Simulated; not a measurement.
# Simulated STM of Pd(110)-(3x1)-Sb surface alloy, part 3 of 3

What would an STM show on Pd(110)-(3x1)-Sb surface alloy at several biases?

Plane-wave DFT, PBE, built-in PAW (the session's first sound run).

So far, work function, upper face (eV): step 2 (relaxation) 4.59.

## Step 3: Images and spectra (continued)

Level of this step: plane-wave DFT, PBE, built-in PAW; Tersoff-Hamann images.

Band density in the cb plane at fractional x = 0.000, with atoms of Pd and Sb within 0.2 Å of it.

Values in Å⁻³, 12 rows by 16 columns, each cell a mean:
```
0.00 0.00 0.05 0.10 0.01 0.05 0.06 0.00 0.03 0.02 0.00 0.00 0.00 0.00 0.00 0.00
0.00 0.00 0.00 0.01 0.00 0.00 0.00 0.00 0.00 0.00 0.00 0.00 0.00 0.00 0.00 0.00
0.00 0.00 0.01 0.02 0.00 0.01 0.01 0.00 0.00 0.00 0.00 0.00 0.00 0.00 0.00 0.00
0.00 0.00 0.04 0.11 0.00 0.04 0.05 0.00 0.00 0.00 0.00 0.00 0.00 0.00 0.00 0.00
0.00 0.00 0.04 0.10 0.00 0.04 0.04 0.00 0.00 0.00 0.00 0.00 0.00 0.00 0.00 0.00
0.00 0.00 0.01 0.01 0.00 0.00 0.00 0.00 0.00 0.00 0.00 0.00 0.00 0.00 0.00 0.00
0.00 0.00 0.01 0.02 0.00 0.01 0.01 0.00 0.01 0.01 0.00 0.00 0.00 0.00 0.00 0.00
0.00 0.00 0.06 0.13 0.01 0.07 0.08 0.00 0.05 0.03 0.00 0.00 0.00 0.00 0.00 0.00
0.00 0.00 0.04 0.11 0.01 0.05 0.06 0.00 0.04 0.02 0.00 0.00 0.00 0.00 0.00 0.00
0.00 0.00 0.00 0.01 0.00 0.00 0.01 0.00 0.00 0.00 0.00 0.00 0.00 0.00 0.00 0.00
0.00 0.00 0.01 0.02 0.00 0.01 0.01 0.00 0.01 0.00 0.00 0.00 0.00 0.00 0.00 0.00
0.00 0.00 0.05 0.14 0.01 0.08 0.09 0.00 0.05 0.02 0.00 0.00 0.00 0.00 0.00 0.00
```
Columns run along c (16.0 Å, from fractional 0.24 to 0.94 of the cell), rows up along b (8.3 Å). Atoms in or near the plane, at fractional coordinates: Pd at (0.37, 0.00), Pd at (0.37, 0.33), Pd at (0.37, 0.67), Pd at (0.50, 0.00), Pd at (0.50, 0.33), Pd at (0.50, 0.67), Pd at (0.62, 0.00), Pd at (0.62, 0.33), Sb at (0.62, 0.67).

Band density in the cb plane at fractional x = 0.000, with atoms of Pd and Sb within 0.2 Å of it.

Ten steps, logarithmic in the rise over the least value, from '0' (0.0 Å⁻³) to '9' (1.1 Å⁻³), each cell a mean:
```
00001368998513688873136887531000000000000000
00001246775301467642014665321000000000000000
00000123332100133321002332110000000000000000
00000111111000011100001111000000000000000000
00001234443200234320000011110000000000000000
00001357886411467642110011211000000000000000
00002469998521578753110111221000000000000000
00012469998521578753110111221000000000000000
00001357887411467642110011221000000000000000
00001234554200234321000011110000000000000000
00000111111000011100000111000000000000000000
00000112332100123210001232110000000000000000
00001245665301356642014565321000000000000000
00001368898412688863136887531000000000000000
00002368998513799974137888631000000000000000
00001358887412688863136777531000000000000000
00001245664201356531013554310000000000000000
00000112222100122210001111100000000000000000
00000112221000112210001111100000000000000000
00001234554201356531013443210000000000000000
00001357887412578763125776531000000000000000
00002469998513799974137888631000000000000000
```
Columns run along c (16.0 Å, from fractional 0.24 to 0.94 of the cell), rows up along b (8.3 Å). Atoms in or near the plane, at fractional coordinates: Pd at (0.37, 0.00), Pd at (0.37, 0.33), Pd at (0.37, 0.67), Pd at (0.50, 0.00), Pd at (0.50, 0.33), Pd at (0.50, 0.67), Pd at (0.62, 0.00), Pd at (0.62, 0.33), Sb at (0.62, 0.67).

Band density in the cb plane at fractional x = 0.000, with atoms of Pd and Sb within 0.2 Å of it.

Ten steps, logarithmic in the rise over the least value, from '0' (0.0 Å⁻³) to '9' (1.8 Å⁻³), each cell a mean:
```
00001368998513688863147988632000000000000000
00001246776311467642125776421000000000000000
00001123433100233321012443210000000000000000
00000122221100111110001221100000000000000000
00001234443200234321000111110000000000000000
00001357776411467642110112211000000000000000
00002469998521578763210111221000000000000000
00002479999621578863211111221000000000000000
00001357887411467752110112221000000000000000
00001234554201244421000111110000000000000000
00000122221100111110001111100000000000000000
00000123332100123321012343210000000000000000
00001246775311466642125676421000000000000000
00001368998512688863147888631000000000000000
00001369998523789973148999742000000000000000
00001368887412688863136888631000000000000000
00001245665311356541014565321000000000000000
00000123322100122210001222110000000000000000
00000122222100122210001221110000000000000000
00001235554201355531013554321000000000000000
00001358887412588862136787531000000000000000
00001369998523789973148999742000000000000000
```
Columns run along c (16.0 Å, from fractional 0.24 to 0.94 of the cell), rows up along b (8.3 Å). Atoms in or near the plane, at fractional coordinates: Pd at (0.37, 0.00), Pd at (0.37, 0.33), Pd at (0.37, 0.67), Pd at (0.50, 0.00), Pd at (0.50, 0.33), Pd at (0.50, 0.67), Pd at (0.62, 0.00), Pd at (0.62, 0.33), Sb at (0.62, 0.67).

By hand: a state at energy E under a flat barrier decays with κ = 0.512 √(barrier in eV) Å⁻¹. For the window at +0.1 V the mean barrier is 4.60 − (+0.05) = 4.55 eV, so κ = 1.09 Å⁻¹ for states at the zone centre; the fit gives 1.12 Å⁻¹. It is larger, as for states with momentum along the surface, which decay faster.

Over the biases and setpoints the corrugation runs from 0.13 to 0.58 Å.

## Step 4: The same run with other settings

A run with a changed input: it repeats the earlier run that gave the images with kpoints.mp_grid.grid from [16, 8, 1] to [4, 2, 1]; its output block differs too.

The input, input.yaml:

```yaml
crystal:
  lattice:
    - [3.89, 0.0, 0.0]
    - [0.0, 8.2519361364, 0.0]
    - [0.0, 0.0, 22.8012907576]
  atoms:
    - { symbol: Pd, position: [0.0, 1.7e-09, 0.3727859133] }
    - { symbol: Pd, position: [0.0, 0.3333333317, 0.3727859133] }
    - { symbol: Pd, position: [0.0, 0.6666666667, 0.3727859133] }
    - { symbol: Pd, position: [0.5, 0.1666666667, 0.4331036692] }
    - { symbol: Pd, position: [0.5, 0.5000000017, 0.4331036692] }
    - { symbol: Pd, position: [0.5, 0.8333333317, 0.4331036692] }
    - { symbol: Pd, position: [0.0, 0.0015662661, 0.4955258844] }
    - { symbol: Pd, position: [0.0, 0.3317670672, 0.4955258844] }
    - { symbol: Pd, position: [0.0, 0.6666666667, 0.4954540998] }
    - { symbol: Pd, position: [0.5, 0.1666666667, 0.5601390613] }
    - { symbol: Pd, position: [0.5, 0.4988954266, 0.5606894866] }
    - { symbol: Pd, position: [0.5, 0.8344379068, 0.5606894866] }
    - { symbol: Pd, position: [0.0, -0.0012273039, 0.6192751061] }
    - { symbol: Pd, position: [0.0, 0.3345606373, 0.6192751061] }
    - { symbol: Sb, position: [0.0, 0.6666666667, 0.6167999074] }
kpoints:
  mp_grid: { grid: [4, 2, 1] }
hamiltonian:
  xc: pbe
scf:
  occupations: { method: fermi_dirac, width: 0.05 }
  convergence: { dr2_threshold: 1.0e-09 }
  n_extra_bands: 30
efield:
  axis: 3
  dipole_correction: true
  ramp_position: 0.97
  ramp_width: 0.06
output:
  band_densities: [{ e_range: [-0.5, 0] }, { e_range: [0, 0.5] }]
  write_potential: true
  write_density: true
  volumetric_format: npy
```

Command:

```sh
dft run input.yaml --threads 4 --pin off --max-ram 6144MiB --backend cpu --events-out ev --progress --plain --runs-dir out
```

Numbers of over 12 decimals in the logs are rounded to 6 here.

What it wrote:

```text
[...]
Crystal: 15 atoms, lattice volume = 731.922 Å³
Basis set: ecut = 420 eV, 14311 PW (Γ)
Bands: 164, of which v1, the nominal top of the filled ones, is band 134 counted from 1 (133 counted from 0)
Symmetry: 4 space group operations
[...]
k-points: 6 of 8
[...]
SCF iter   1: F=—  HF=-104100.804422 eV  |F-HF|=—  |Δ(HF+E_count)|=         —  Δρ=6.91e-3  dr2=1.26e0  ethr=1.77e-3  p=0.060 e·Å  D=1.50e-2 V/Å  ΔV_dip=-0.34 eV  dr2_dipole=1.70e-1  V_vac-E_F(+/−)=4.32/4.66 eV  ⟨swp⟩=7.3  Hψ=4297  notcnv=0  defer=51
[...]
SCF iter  16: F=-104100.747558 eV  HF=-104100.747558 eV  |F-HF|=1.11e-9  |Δ(HF+E_count)|=   2.78e-9  Δρ=1.51e-7  dr2=3.16e-10  ethr=1.00e-12  p=0.046 e·Å  D=1.14e-2 V/Å  ΔV_dip=-0.26 eV  dr2_dipole=6.08e-13  V_vac-E_F(+/−)=4.60/4.86 eV  ⟨swp⟩=15.8  Hψ=3527  notcnv=0
SCF 1 converged in 16 iterations: F = -104100.747558 eV  dr2 = 3.16e-10
[...]
SCF converged after 16 iterations
Free energy (F): -104100.747558 eV
[...]
Internal energy: -104100.529104 eV  (E = F + TS)
E sigma→0 (E₀):  -104100.638331 eV
Entropy (-TS):   -0.218454 eV (-14.564 meV/atom)
Fermi energy:    2.772260 eV
Dipole field:    D = 0.011356 V/Å  (p = 0.045935 e·Å, saw-weighted, corrected)
Work function:   Φ+ = 4.5967 eV   Φ− = 4.8556 eV
[...]
--- Band table (eV; the first three rows and the last of 6) ---
  k-point 0: bands = [... 130 lower, 2.5427, 2.6432, 2.6506, 2.7830, 2.8050, 2.8902, 2.8985, 2.9327, ... 26 higher]
  k-point 1: bands = [... 130 lower, 2.6098, 2.7332, 2.7670, 2.7872, 2.9298, 2.9641, 3.1973, 3.9364, ... 26 higher]
  k-point 2: bands = [... 130 lower, 2.5316, 2.5649, 2.6308, 2.6476, 2.7199, 2.8016, 3.1159, 3.3340, ... 26 higher]
  k-point 5: bands = [... 130 lower, 2.7253, 2.7949, 2.8248, 2.8644, 3.0829, 3.2853, 3.5649, 3.8498, ... 26 higher]
--- Band densities, each state counted as filled ---
  window                                       electrons  max residual (eV)  cut levels
  e_range: [-0.5, 0]                           16.250000             4.0e-6           0
  e_range: [0, 0.5]                             6.250000             1.4e-5           0
```

Elapsed: 21 s, on 4 threads of Intel Xeon Platinum 8488C (Sapphire Rapids), shared host; peak memory 2.2 GiB; 78 s of CPU time.

| quantity | this run | earlier run | difference |
| --- | --- | --- | --- |
| work function, upper face (eV) | 4.597 | 4.604 | -0.0070 |
| work function, lower face (eV) | 4.856 | 4.886 | -0.030 |
| dipole along the normal (e·Å) | 0.04593 | 0.05005 | -0.0041 |
| decay constant at -0.5 V (Å⁻¹) | 1.190 | 1.193 | -0.0036 |
| corrugation at -0.5 V, setpoint from 3 Å (Å) | 0.4947 | 0.5602 | -0.065 |
| decay constant at +0.5 V (Å⁻¹) | 1.087 | 1.110 | -0.023 |
| corrugation at +0.5 V, setpoint from 3 Å (Å) | 0.4309 | 0.3987 | 0.032 |

What moves beyond 0.01 in its unit (for the dipole 0.5 % and 5e-5 e·Å, for corrugations under 0.1 Å a tenth of their size): dipole along the normal (-0.00412 e·Å), corrugation at -0.5 V, setpoint from 3 Å (-0.0655 Å), corrugation at +0.5 V, setpoint from 3 Å (+0.0322 Å), work function, lower face (-0.0302 eV) and decay constant at +0.5 V (-0.0231 Å⁻¹).

The change shows in the results, which are not taken further.

## Step 5: Varying the input

Another changed input: it repeats the earlier run that gave the images with kpoints.mp_grid.grid from [16, 8, 1] to [5, 3, 1]; its output block differs too.

Edit input.yaml of step 4 so:

```diff
@@ -22,3 +22,3 @@
 kpoints:
-  mp_grid: { grid: [4, 2, 1] }
+  mp_grid: { grid: [5, 3, 1] }
 hamiltonian:
```

What it wrote:

```text
[...]
Crystal: 15 atoms, lattice volume = 731.922 Å³
Basis set: ecut = 420 eV, 14311 PW (Γ)
Bands: 164, of which v1, the nominal top of the filled ones, is band 134 counted from 1 (133 counted from 0)
Symmetry: 4 space group operations
[...]
k-points: 6 of 15
[...]
SCF iter   1: F=—  HF=-104100.751713 eV  |F-HF|=—  |Δ(HF+E_count)|=         —  Δρ=6.58e-3  dr2=1.41e0  ethr=1.77e-3  p=0.060 e·Å  D=1.50e-2 V/Å  ΔV_dip=-0.34 eV  dr2_dipole=2.07e-1  V_vac-E_F(+/−)=4.34/4.68 eV  ⟨swp⟩=7.7  Hψ=4276  notcnv=0  defer=52
[...]
SCF iter  15: F=-104100.697846 eV  HF=-104100.697846 eV  |F-HF|=4.07e-10  |Δ(HF+E_count)|=   1.95e-9  Δρ=2.22e-7  dr2=7.24e-10  ethr=1.00e-12  p=0.050 e·Å  D=1.25e-2 V/Å  ΔV_dip=-0.28 eV  dr2_dipole=6.25e-12  V_vac-E_F(+/−)=4.60/4.89 eV  ⟨swp⟩=18.3  Hψ=4224  notcnv=0
SCF 1 converged in 15 iterations: F = -104100.697846 eV  dr2 = 7.24e-10
[...]
SCF converged after 15 iterations
Free energy (F): -104100.697846 eV
[...]
Internal energy: -104100.453133 eV  (E = F + TS)
E sigma→0 (E₀):  -104100.575490 eV
Entropy (-TS):   -0.244712 eV (-16.314 meV/atom)
Fermi energy:    2.755714 eV
Dipole field:    D = 0.012450 V/Å  (p = 0.050360 e·Å, saw-weighted, corrected)
Work function:   Φ+ = 4.6015 eV   Φ− = 4.8854 eV
[...]
--- Band table (eV; the first three rows and the last of 6) ---
  k-point 0: bands = [... 130 lower, 2.5334, 2.6360, 2.6530, 2.7846, 2.8040, 2.8972, 2.8981, 2.9361, ... 26 higher]
  k-point 1: bands = [... 130 lower, 2.6077, 2.6844, 2.7385, 2.7857, 2.9184, 2.9676, 3.1565, 3.4713, ... 26 higher]
  k-point 2: bands = [... 130 lower, 2.5590, 2.5731, 2.6711, 2.6777, 2.7275, 2.8225, 3.0595, 3.1159, ... 26 higher]
  k-point 5: bands = [... 130 lower, 2.6157, 2.6852, 2.7298, 2.7778, 2.8658, 3.3259, 3.4448, 3.7392, ... 26 higher]
--- Band densities, each state counted as filled ---
  window                                       electrons  max residual (eV)  cut levels
  e_range: [-0.5, 0]                           16.800000             2.1e-6           0
  e_range: [0, 0.5]                             5.466667             7.2e-6           0
```

Wall time 29 s (4 threads); peak memory 2.7 GiB; 1.8 min of CPU time.

| quantity | this run | earlier run | difference |
| --- | --- | --- | --- |
| work function, upper face (eV) | 4.601 | 4.604 | -0.0023 |
| work function, lower face (eV) | 4.885 | 4.886 | -5.2e-4 |
| dipole along the normal (e·Å) | 0.05036 | 0.05005 | 3.1e-4 |
| decay constant at -0.5 V (Å⁻¹) | 1.190 | 1.193 | -0.0032 |
| corrugation at -0.5 V, setpoint from 3 Å (Å) | 0.5519 | 0.5602 | -0.0083 |
| decay constant at +0.5 V (Å⁻¹) | 1.116 | 1.110 | 0.0055 |
| corrugation at +0.5 V, setpoint from 3 Å (Å) | 0.5238 | 0.3987 | 0.13 |

What moves beyond 0.01 in its unit (for the dipole 0.5 % and 5e-5 e·Å, for corrugations under 0.1 Å a tenth of their size): corrugation at +0.5 V, setpoint from 3 Å (+0.125 Å) and dipole along the normal (+0.000308 e·Å).

The change shows in the results, which are not taken further.

## Step 6: Results

```
work function                                                       : 4.60 eV
filled states, sample bias -0.1 V, setpoint the mean density at 3 Å : corrugation 0.58 Å, highest over Sb
filled states, sample bias -0.1 V, setpoint the mean density at 5 Å : corrugation 0.20 Å, highest over Sb
filled states, sample bias -0.5 V, setpoint the mean density at 3 Å : corrugation 0.56 Å, highest over Sb
filled states, sample bias -0.5 V, setpoint the mean density at 5 Å : corrugation 0.28 Å, highest over Sb
filled states, sample bias -1 V, setpoint the mean density at 3 Å   : corrugation 0.49 Å, highest over Pd
filled states, sample bias -1 V, setpoint the mean density at 5 Å   : corrugation 0.13 Å, highest over Pd
empty states, sample bias +0.1 V, setpoint the mean density at 3 Å  : corrugation 0.55 Å, highest over Sb
empty states, sample bias +0.1 V, setpoint the mean density at 5 Å  : corrugation 0.13 Å, highest over Sb
empty states, sample bias +0.5 V, setpoint the mean density at 3 Å  : corrugation 0.40 Å, highest over Pd
empty states, sample bias +0.5 V, setpoint the mean density at 5 Å  : corrugation 0.22 Å, highest over Pd
empty states, sample bias +1 V, setpoint the mean density at 3 Å    : corrugation 0.55 Å, highest 0.7 Å off the nearest upper atom (Pd)
empty states, sample bias +1 V, setpoint the mean density at 5 Å    : corrugation 0.50 Å, highest 1.4 Å off the nearest upper atom (Pd)
```

What this shows: The bright spots lie over Sb or, by bias and height, over Pd in the filled states and over Sb or, by bias and height, over Pd or, by bias and height, over a point to the side of Pd or, by bias and height, over a site between the upper atoms in the empty states, with corrugations from 0.13 to 0.58 Å. Between 3 and 5 Å the density falls as exp(−2κz) with κ from 1.09 to 1.22 Å⁻¹, so the current drops by a factor of 8.8 to 11 per ångström. Windows of 0.1 eV or less hold few states of the mesh, so their images are sensitive to sampling. The Tersoff-Hamann model takes an s-wave tip and leaves out forces between tip and sample. The in-plane cell was held at the value typed in, not relaxed. Spin-orbit coupling is left out, which matters for the bands of elements this heavy.

[Logs are printed without paths, hosts, clocks, repeated set-up lines and the standing remarks that a program may print on its own settings, such as how far it seeks lower states.]

[Hosts, paths, dates, database ids (printed as entryN), source tags and the programs' standing remarks are cut or masked in the printed files.]
